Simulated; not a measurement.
**One crystal, many levels of theory: WS2/WSe2 (heterobilayer)**

Wanted: a ladder of band gaps for WS2/WSe2 (heterobilayer), cheapest first.

Program: an electronic-structure code. Level of theory: density functionals, hybrids and G0W0, plane waves, PAW. Results are calculated unless marked as measured.

### Step 1. The starting structure

The cell holds 6 atoms: 2 W, 2 S and 2 Se. Its edges and angles: a = 3.217 Å, b = 3.217 Å, c = 42.200 Å, α = 90.0°, β = 90.0°, γ = 120.0°. Regions: layer 1 (WS2), 3 atoms (1 W and 2 S); layer 2 (WSe2), 3 atoms (1 W and 2 Se). Vacuum lies along c.

Coordinates:

```cif
data_structure
_symmetry_space_group_name_H-M 'P 1'
_symmetry_Int_Tables_number 1
_cell_length_a 3.2170
_cell_length_b 3.2170
_cell_length_c 42.2000
_cell_angle_alpha 90.000
_cell_angle_beta 90.000
_cell_angle_gamma 120.000
_cell_volume 378.22
loop_
_atom_site_label
_atom_site_type_symbol
_atom_site_fract_x
_atom_site_fract_y
_atom_site_fract_z
_atom_site_occupancy
W1 W 0.33333 0.66667 0.42420 1
S2 S 0.66667 0.33333 0.46102 1
S3 S 0.66667 0.33333 0.38734 1
W4 W 0.66667 0.33333 0.57214 1
Se5 Se 0.33333 0.66667 0.61266 1
Se6 Se 0.33333 0.66667 0.53163 1
```

The structure was relaxed with PBE-D3(BJ). At the settings of the band run the largest force is still 0.13 eV/Å. The runs that relaxed it are not among those shown. Spin-orbit coupling is left out unless a step names it. The default PAW set here is soft_1. Its files were made with PBE. The Coulomb interaction is cut off across the vacuum.

### Step 2. PBE on the 9×9×1 mesh

Levels along a band path, at the cheap level, show where the edges lie and whether the meshes to come will hold them.

This step: DFT, PBE, plane waves, PAW.

File input.yaml:

```yaml
crystal:
  lattice:
    - [3.2170112276, 0.0, 0.0]
    - [-1.6085056138, 2.7860134473, 0.0]
    - [0.0, 0.0, 42.2]
  atoms:
    - { symbol: W, position: [0.3333333333, 0.6666666667, 0.4241978295] }
    - { symbol: S, position: [0.6666666667, 0.3333333333, 0.4610241516] }
    - { symbol: S, position: [0.6666666667, 0.3333333333, 0.3873417109] }
    - { symbol: W, position: [0.6666666667, 0.3333333333, 0.5721357674] }
    - { symbol: Se, position: [0.3333333333, 0.6666666667, 0.6126582891] }
    - { symbol: Se, position: [0.3333333333, 0.6666666667, 0.5316346086] }
  periodic: [true, true, false]
kpoints:
  mp_grid: { grid: [9, 9, 1] }
  band_path:
    path:
      - [0, 0, 0]
      - [0.5, 0, 0]
      - [0.3333333333333, 0.3333333333333, 0]
      - [0, 0, 0]
    npoints: 10
hamiltonian:
  xc: pbe
  pseudopotentials: { kind: paw, paw: { folder: "./paw" } }
scf:
  occupations: { method: fermi_dirac, width: 0.02 }
  n_extra_bands: 6
output:
  eigenvalues: true
  forces: true
  stress: true
  write_density: true
  write_potential: true
  elf: true
  volumetric_format: npy
```

The run is started by

```console
dft run input.yaml --threads 3 --pin off --max-ram 92160MiB --backend cuda --events-out ev --progress --plain --runs-dir out --devices 1 --max-vram 13GiB
```

Numbers of over 12 decimals in the logs are rounded to 6 here.

The program printed:

```text
scf.n_extra_bands = 6 over 36 filled bands (N_el = 72.0): the run solves 42 bands
GPUs: using 1 of 1 available (devices: 1).
Engine: dft, x86_64-unknown-linux-gnu
Pseudopotentials: kind: paw
Pseudopotential: W, paw, valence charge 14, recommended cutoff 420 eV (normal), <dir>
Pseudopotential: S, paw, valence charge 6, recommended cutoff 420 eV (normal), <dir>
Pseudopotential: Se, paw, valence charge 16, recommended cutoff 420 eV (normal), <dir>
Functional definition: PBE
  parameter kappa = 0.804
  parameter beta = 0.066725
  exchange = pbe_x(kappa = kappa, mu = beta*pi^2/3)
  correlation = pbe_c(beta = beta)
device memory: the entry about to start is reckoned to put 6.1 GiB on a device that reports 52.6 GiB free (of which the cap on the GPU budget leaves the run 13.0 GiB)
GPU FFT provider: cuFFT
GPU libraries: cuBLAS 13.8.2, cuFFT 12.4.0, cuSOLVER 12.3.4
Crystal: 6 atoms, lattice volume = 378.223 Å³
Basis set: ecut = 420 eV, 7521 PW (Γ), exchange–correlation on 48×48×576 points (8 copies of the dense FFT grid, shifted against one another)
Bands: 42, of which v1, the nominal top of the filled ones, is band 36 counted from 1 (35 counted from 0)
Symmetry: 6 space group operations
Space group: P3m1 (ITA 156), of the structure as read, at distance tolerance 7.2e-5 Å
k-points: 12 of 81 (time reversal used)
Non-local potential: W, projectors of the file, l = 0: 3, l = 1: 2, l = 2: 2, l = 3: 1
Non-local potential: S, projectors of the file, l = 0: 2, l = 1: 2, l = 2: 1
Non-local potential: Se, projectors of the file, l = 0: 2, l = 1: 2, l = 2: 3, l = 3: 1
PAW form: soft (Blöchl's): semilocal exchange-correlation on the pseudo side does not see the compensation charge
PAW one-centre angular grid: W, 590 points (default); XC on 64 Gauss nodes
PAW one-centre angular grid: S, 110 points (default); XC on 64 Gauss nodes
PAW one-centre angular grid: Se, 590 points (default); XC on 64 Gauss nodes
Initial wavefunctions: pseudopotential atomic-orbital guess
GPU buffer pool allocated for 165888 grid points (all kernels)
GPU transforms: local potential and band sums: pruned to the plane-wave sphere, on 24×24×288
Functional: x = pbe(κ = 0.804, μ = 0.219515), c = pbe(β = 0.066725)
SCF iter   1: F=—  HF=-33518.868756 eV  |F-HF|=—  |Δ(HF+E_count)|=         —  Δρ=2.25e-2  dr2=2.67e0  ethr=3.10e-3  ⟨swp⟩=15.3  Hψ=3270  notcnv=0
preconditioner: auto → Resta (q_TF=auto, 2.069 Å⁻¹)  ε∞=2.9  [insulator: Δε(μ)=1.177 eV  Ē_g=8.419 eV  σ=0.020 eV  W_gap=1.00  n_scr=26 (ndim 8)  ℏωp=11.5 eV  f_vac=0.687  D(μ)=0.00/eV (n_scr^D=0)  ε∞_Penn≈2.9  vacuum switching on, ρ_ref=5.1e-3 e/Å³]
SCF iter   2: F=—  HF=-33518.255573 eV  |F-HF|=—  |Δ(HF+E_count)|=   6.13e-1  Δρ=1.09e-2  dr2=6.29e-1  ethr=3.10e-3  ⟨swp⟩=3.4  Hψ=967  notcnv=0  defer=19
SCF iter   3: F=—  HF=-33518.179593 eV  |F-HF|=—  |Δ(HF+E_count)|=   7.60e-2  Δρ=6.05e-3  dr2=2.61e-1  ethr=8.74e-4  ⟨swp⟩=3.9  Hψ=1280  notcnv=0  defer=19
SCF iter   4: F=—  HF=-33518.149442 eV  |F-HF|=—  |Δ(HF+E_count)|=   3.02e-2  Δρ=2.04e-3  dr2=3.11e-2  ethr=3.62e-4  ⟨swp⟩=4.4  Hψ=1110  notcnv=0  defer=19
SCF iter   5: F=—  HF=-33518.149677 eV  |F-HF|=—  |Δ(HF+E_count)|=   2.35e-4  Δρ=1.17e-3  dr2=3.26e-2  ethr=4.32e-5  ⟨swp⟩=5.7  Hψ=1102  notcnv=0  defer=17
SCF iter   6: F=—  HF=-33518.147648 eV  |F-HF|=—  |Δ(HF+E_count)|=   2.03e-3  Δρ=6.55e-4  dr2=6.18e-3  ethr=4.32e-5  ⟨swp⟩=3.5  Hψ=743  notcnv=0  defer=17
SCF iter   7: F=—  HF=-33518.147163 eV  |F-HF|=—  |Δ(HF+E_count)|=   4.85e-4  Δρ=1.96e-4  dr2=3.89e-4  ethr=8.58e-6  ⟨swp⟩=2.8  Hψ=777  notcnv=0  defer=17
SCF iter   8: F=—  HF=-33518.147154 eV  |F-HF|=—  |Δ(HF+E_count)|=   9.29e-6  Δρ=1.22e-4  dr2=2.52e-4  ethr=5.40e-7  ⟨swp⟩=3.2  Hψ=1000  notcnv=0  defer=17
SCF iter   9: F=—  HF=-33518.147148 eV  |F-HF|=—  |Δ(HF+E_count)|=   5.15e-6  Δρ=6.02e-5  dr2=2.44e-5  ethr=3.50e-7  ⟨swp⟩=2.7  Hψ=716  notcnv=0  defer=17
SCF iter  10: F=—  HF=-33518.147519 eV  |F-HF|=—  |Δ(HF+E_count)|=   3.71e-4  Δρ=1.81e-5  dr2=1.58e-6  ethr=3.39e-8  ⟨swp⟩=3.5  Hψ=873  notcnv=0  defer=17
SCF iter  11: F=—  HF=-33518.147520 eV  |F-HF|=—  |Δ(HF+E_count)|=   9.18e-7  Δρ=4.73e-6  dr2=1.66e-7  ethr=2.20e-9  ⟨swp⟩=3.2  Hψ=1082  notcnv=0  defer=17
SCF iter  12: F=-33518.147520 eV  HF=-33518.147520 eV  |F-HF|=2.19e-8  |Δ(HF+E_count)|=   1.08e-7  Δρ=2.30e-6  dr2=4.42e-8  ethr=1.39e-10  ⟨swp⟩=29.3  Hψ=6301  notcnv=0
SCF 1 converged in 12 iterations: F = -33518.147520 eV  dr2 = 4.42e-8
[...]
device memory: the entry about to start is reckoned to put 4.0 GiB on a device that reports 49.1 GiB free (of which the cap on the GPU budget leaves the run 13.0 GiB)
NSCF: frozen V_eff on 31 k-points
WARN: The output density's exchange-correlation potential varies sharply where the density is thin. Do not read a vacuum level from v_tot or v_xc, or from such a field of the output density. On a cell that repeats whose density bears no net charge and no dipole along the vacuum's axis use v_es (v_loc + v_h of the components); under efield.dipole_correction with no amplitude use v_es + v_field, which holds any externa [...]
SCF converged after 12 iterations
Free energy (F): -33518.147520 eV
Harris-Foulkes:  -33518.147520 eV  (|F-HF|=2.19e-8)
Internal energy: -33518.147520 eV  (E = F + TS)
E sigma→0 (E₀):  -33518.147520 eV
Fermi energy:    -4.549324 eV
--- Per-component energies (eV) ---
  E_band       = -2278.251128
  E_kinetic    = 1279.280407
  E_local      = -361739.617344  (includes V_loc(G=0)·N_el)
  E_nonlocal   = -690.163019
  E_hartree    = 180201.035025
  E_xc         = -884.957062
  E_vxc        = -811.127674  (∫ρ·V_xc dr)
  E_paw        = -22632.053569  (= ΣΔE_a)
  E_vpaw       = -718.672193  (= ΣTr[D̂ρ^β])
  E_aug_tail   = -0.000422  (compensation charges beyond the density's cutoff)
  E_ewald      = 170948.328462
  E_smearing   = -0.000000  (= −TS)
  E_closure    = 0.000000  (closes the sum)
  Σ components = -33518.147520   (vs F -33518.147520, Δ=0.00e0)
--- Forces (eV/Å), atoms counted from 1 ---
  atom   1  W      0.00000000     0.00000000    -0.09008427
  atom   2  S      0.00000000    -0.00000000    -0.02311435
  atom   3  S      0.00000000     0.00000000    -0.11300579
  atom   4  W      0.00000000    -0.00000000     0.07473365
  atom   5  Se     0.00000000     0.00000000     0.13216620
  atom   6  Se     0.00000000     0.00000000     0.01930608
  max |Σ_I F_I| component: 1.52e-6 eV/Å
--- 2D stress c σ (N/m, compression-positive) ---
        4.305575      -0.000000       0.000000
        0.000000       4.305575       0.000000
        0.000000       0.000000       0.000000
  P = ½ c Tr σ = 4.3056 N/m
--- Band table (eV; the first three rows and the last of 12) ---
  k-point 0: bands = [... 32 lower, -5.9986, -5.9986, -5.8489, -5.1046, -2.9244, -2.9244, -2.7338, -2.7338, ... 2 higher]
  k-point 1: bands = [... 32 lower, -6.3262, -6.1223, -5.8706, -5.3737, -3.0607, -2.9984, -2.9049, -2.5716, ... 2 higher]
  k-point 2: bands = [... 32 lower, -6.6339, -6.4865, -6.3225, -5.9874, -3.4385, -3.1895, -3.0298, -2.6923, ... 2 higher]
  k-point 11: bands = [... 32 lower, -7.9150, -7.5714, -5.7534, -5.0388, -4.0602, -3.0599, -2.7233, -2.0399, ... 2 higher]
```

Run time: 16 s. Hardware: 1 × NVIDIA H100 80GB HBM3 (shared by 6 runs) with 3 threads of AMD EPYC 7R13 (Zen 3), shared host; peak memory 1.1 GiB.

Numbers from this step:

* filled bands: 36
* gap: 0.9786 eV
* valence top at: K
* conduction bottom at: K
* least direct gap: 0.9786 eV
* cell height: 42.2 Å
* thickness between outer atoms: 9.508 Å
* ionisation potential (top face): 4.991 eV
* electron affinity (top face): 4.012 eV

The gap is direct, at (0.333, 0.333, 0.000).

### Step 3. PBE+SOC on the 9×9×1 mesh

The many-body steps leave out spin-orbit coupling, so its effect is taken from a two-component run, with twice the bands.

This step: DFT, PBE with spin-orbit coupling, plane waves, PAW.

input.yaml, as its differences from that of step 2:

```diff
@@ -16,14 +16,13 @@
   band_path:
-    path:
-      - [0, 0, 0]
-      - [0.5, 0, 0]
-      - [0.3333333333333, 0.3333333333333, 0]
-      - [0, 0, 0]
-    npoints: 10
+    path: [[0.0, 0.0, 0.0], [0.5, 0.0, 0.0], [0.3333333333, 0.3333333333, 0.0]]
+    npoints: 1
 hamiltonian:
   xc: pbe
-  pseudopotentials: { kind: paw, paw: { folder: "./paw" } }
+  pseudopotentials: { kind: paw_fr, paw: { folder: "./paw" } }
 scf:
   occupations: { method: fermi_dirac, width: 0.02 }
-  n_extra_bands: 6
+  n_extra_bands: 12
+magnetization:
+  noncollinear: true
+  spin_orbit: true
 output:
@@ -32,5 +31 @@
   stress: true
-  write_density: true
-  write_potential: true
-  elf: true
-  volumetric_format: npy
```

The program printed:

```text
[...]
GPUs: using 1 of 1 available (devices: 1).
[...]
non-collinear run that drives no moment, with spin-orbit: no starting moment large enough to seed its density (crystal.atoms[].spin), no starting occupations that ask for one, no magnetisation constraint and no magnetic field, so the semilocal B_xc is pinned to zero
[...]
GPU FFT provider: cuFFT
GPU libraries: cuBLAS 13.8.2, cuFFT 12.4.0, cuSOLVER 12.3.4
Crystal: 6 atoms, lattice volume = 378.223 Å³
Basis set: ecut = 420 eV, 7521 PW (Γ), exchange–correlation on 48×48×576 points (8 copies of the dense FFT grid, shifted against one another)
Bands: 84, of which v1, the nominal top of the filled ones, is band 72 counted from 1 (71 counted from 0)
Symmetry: 6 space group operations + 6 with time reversal
[...]
k-points: 12 of 81 (time reversal used)
[...]
atom   2  S      0.00000000    -0.00000000    -0.01992789
  atom   3  S      0.00000000     0.00000000    -0.11456820
  atom   4  W      0.00000000    -0.00000000     0.07504176
  atom   5  Se     0.00000000     0.00000000     0.14351536
  atom   6  Se     0.00000000     0.00000000     0.00619833
  max |Σ_I F_I| component: 1.56e-5 eV/Å
--- 2D stress c σ (N/m, compression-positive) ---
        4.281136       0.000000       0.000000
        0.000000       4.281136       0.000000
        0.000000       0.000000       0.000000
  P = ½ c Tr σ = 4.2811 N/m
--- Band table (eV; the first three rows and the last of 12) ---
  k-point 0: bands = [... 68 lower, -5.7393, -5.7393, -5.0557, -5.0557, -2.9934, -2.9934, -2.9476, -2.9476, ... 8 higher]
  k-point 1: bands = [... 68 lower, -5.8299, -5.7818, -5.3529, -5.3047, -3.1966, -3.1542, -2.9555, -2.9242, ... 8 higher]
  k-point 2: bands = [... 68 lower, -6.2971, -6.2894, -5.9250, -5.9225, -3.4989, -3.4845, -3.1797, -3.1665, ... 8 higher]
  k-point 11: bands = [... 68 lower, -5.9567, -5.5303, -5.2306, -4.8205, -4.0848, -4.0603, -3.1798, -3.0678, ... 8 higher]
[key lines of the parts left out:]
SCF converged after 12 iterations
Magnetization: |M| = 0.0000 μB,  M = (+0.0000, +0.0000, +0.0000) μB
Free energy (F): -33567.721243 eV
Fermi energy:    -4.455240 eV
```

Elapsed: 22 s, on 1 × NVIDIA H100 80GB HBM3 (shared by 6 runs) with 3 threads; peak memory 1.2 GiB; 11 s of CPU time.

This step gave:

```yaml
gap: 0.7357 eV
valence_top_at: K
conduction_bottom_at: K
least_direct_gap: 0.7357 eV
cell_height: 42.2 Å
thickness_between_outer_atoms: 9.508 Å
ionisation_potential_top_face: 4.770 eV
electron_affinity_top_face: 4.034 eV
```

The gap stands −0.24 eV against PBE.

### Step 4. HSE06 on the 9×9×1 mesh

The screened hybrid is the usual rung above semilocal functionals: a quarter of exact exchange, cut off beyond a few ångström.

This step: DFT, HSE06, plane waves, PAW.

input.yaml, as its differences from that of step 3:

```diff
@@ -19,13 +19,8 @@
 hamiltonian:
-  xc: pbe
-  pseudopotentials: { kind: paw_fr, paw: { folder: "./paw" } }
+  xc: hse06
+  pseudopotentials: { kind: paw, paw: { folder: "./paw" } }
 scf:
-  occupations: { method: fermi_dirac, width: 0.02 }
-  n_extra_bands: 12
-magnetization:
-  noncollinear: true
-  spin_orbit: true
+  occupations: { method: fixed }
+  n_extra_bands: 6
 output:
   eigenvalues: true
-  forces: true
-  stress: true
```

The program printed:

```text
[...]
GPUs: using 1 of 1 available (devices: 1).
[...]
davidson cushion auto → on  (no smearing: the cushion is to keep the highest requested band from converging to the state above it; pin scf.eigensolver.cushion to override)
[...]
GPU FFT provider: cuFFT
GPU libraries: cuBLAS 13.8.2, cuFFT 12.4.0, cuSOLVER 12.3.4
Crystal: 6 atoms, lattice volume = 378.223 Å³
Basis set: ecut = 420 eV, 7521 PW (Γ)
[...]
k-point 0: bands = [... 32 lower, -6.5014, -6.5014, -6.3112, -5.5024, -2.6315, -2.6315, -2.4739, -2.4739, ... 2 higher]
  k-point 1: bands = [... 32 lower, -6.8690, -6.6773, -6.3505, -5.8032, -2.8182, -2.7187, -2.6667, -2.2410, ... 2 higher]
  k-point 2: bands = [... 32 lower, -7.2737, -7.1118, -6.8627, -6.4888, -3.2522, -2.9795, -2.8066, -2.3878, ... 2 higher]
  k-point 11: bands = [... 32 lower, -8.7486, -8.3182, -6.1690, -5.4107, -4.0245, -2.9093, -2.4426, -1.6718, ... 2 higher]
  the weakly bound empty levels are not read free of the cell's end (exact_exchange)
[key lines of the parts left out:]
Free energy (F): -33524.030573 eV
Fermi energy:    -5.410714 eV
```

The job ended after 87 s (1 × NVIDIA H100 80GB HBM3 (shared by 6 runs) with 3 threads; peak memory 2 GiB).

Numbers from this step:

- gap: 1.386 eV
- valence top at: K
- conduction bottom at: K
- least direct gap: 1.386 eV
- ionisation potential (top face): 5.381 eV
- electron affinity (top face): 3.995 eV

The gap stands +0.41 eV against PBE.

[end of part 1 of 2]

[Paths, hosts, dates, memory and timing lines, banners, echoed tables and standing remarks are left out of the program output.]

[Logs are printed without paths, hosts, clocks, repeated set-up lines and the standing remarks that a program may print on its own settings, such as how far it seeks lower states.]

[Runs of the session that timed out or met a known fault of the program may be left out.]

[Cells called generated may have been cut or substituted from an entry of the Crystallography Open Database or the Materials Project.]

[Hosts, paths, dates, database ids (printed as entryN), source tags and the programs' standing remarks are cut or masked in the printed files.]
